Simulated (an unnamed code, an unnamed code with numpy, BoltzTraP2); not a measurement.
# MgSnS2 (invented, alpha-NaFeO2 type): electron mobility, acoustic against temperature, fitted and tested on a withheld row

System: MgSnS2 (invented, alpha-NaFeO2 type), 1 Mg, 1 Sn and 2 S in the cell, space group R-3m. Cell as run: a = 6.810, b = 6.810, c = 6.810 Å, angles 33.0, 33.0, 33.0°, 4 atoms. From the study “What limits the mobility in MgSnS2 (invented, alpha-NaFeO2 type)”.

Method: DFT PBEsol, scalar-relativistic, plane waves, PAW (unnamed code). Settings shared by all rows: cutoff 420 eV. The relaxation-time mobilities include in-scattering, computed again from the inputs after a first pass without it. The continuum model cannot tell whether a carrier traps itself on a few atoms, as holes do in many halides and oxides. Two models stand side by side: the polaron model dresses the carrier and counts polar modes alone, while the relaxation-time model keeps the bare mass and adds acoustic and impurity scattering, so their mobilities need not agree. Hellwarth's formula also reads low where kT is well under the phonon energy, by about 3kT/2ħω. These are closed-form models on parabolic, isotropic bands, good for trends.

Models at n = N_ionised = 1e16 cm^-3; no intervalley or optical deformation scattering.

Computed values, one withheld:

```
temperature (K)  electron mobility, acoustic (cm²/Vs)
            100                                 18600
            150                                 10100
            200                                  6570
            300                                  3580
            400                                     ?
            500                                  1660
            700                                  1000
```

**Question.** Fit the rows given and predict the electron mobility, acoustic at temperature = 400 K.

**Law.** Phonon-limited mobilities often follow a power of the temperature over a limited range, a straight line of ln μ against ln T. Only rows from 200 K up are used. In symbols, ln μ = c0 + c1 ln T, with electron mobility, acoustic in cm²/Vs.

**Fit.** Least squares on 4 rows: the means are 5.94195 for ln T and 7.82395 for ln μ; the sums about the means are Sxx = 0.916402 and Sxy = -1.3772. So c1 = Sxy/Sxx = -1.5028 and c0 = 7.82395 − c1 × 5.94195 = 16.754.

```csv
temperature (K),ln T,ln μ,computed,fit,computed − fit
200,5.2983,8.7903,6570,6579.5,-9.5
300,5.7038,8.1831,3580,3577.2,2.8
500,6.2146,7.4146,1660,1660.2,-0.2
700,6.5511,6.9078,1000,1001.3,-1.3
```

The exponent is c1 = -1.5, so μ goes as T^-1.5 over this range. This recovers the T^(−3/2) law that the deformation-potential formula has built in.

**Prediction.** At temperature = 400 K, ln T = 5.9915, the fit gives ln μ = 7.7500, so the law predicts 2321.5 cm²/Vs. The computed value is 2320 cm²/Vs, 1.5 below the prediction (0.1 % of it). The row lies between fitted rows, so this is an interpolation.

Measured cost of this study's runs, whether or not they are used above (PBEsol, MgSnS2, 4 atoms), all on 2 threads of Intel Xeon Platinum 8488C (Sapphire Rapids), shared host:

| program | run | k-mesh | cutoff | dense mesh | runs | wall time |
| --- | --- | --- | --- | --- | --- | --- |
| unnamed code | SCF | 6×6×6 | 420 eV | – | 1 | 1.1 s |
| unnamed code | cell relaxation | 6×6×6 | 420 eV | – | 1 | 4.8 s |
| unnamed code | cell relaxation | 12×12×12 | 420 eV | – | 2 | 19 to 25 s each |
| unnamed code | SCF, dense-mesh levels and bands, from a saved state | 12×12×12 | 420 eV | 18×18×18 | 1 | 21 s |
| unnamed code | SCF and states at listed k-points, from a saved state | 12×12×12 | 420 eV | – | 3 | 7.3 to 12 s each |
| BoltzTraP2 | BoltzTraP2 interpolation and integration | – | – | 18×18×18 | 1 | 7.8 s |
| unnamed code | relaxation of atoms and states at listed k-points | 9×9×9 | 420 eV | – | 6 | 6.5 to 21 s each |
| unnamed code | SCF | 9×9×9 | 420 eV | – | 1 | 19 s |
| unnamed code | DFPT phonons | 12×12×12 | 420 eV | – | 1 | 8.7 min |

[Launcher and loader lines and one remark on files are left out of these logs.]

[Logs are printed without paths, hosts, clocks, repeated set-up lines and the standing remarks that a program may print on its own settings, such as how far it seeks lower states.]

[Hosts, paths, dates, database ids (printed as entryN), source tags and the programs' standing remarks are cut or masked in the printed files.]
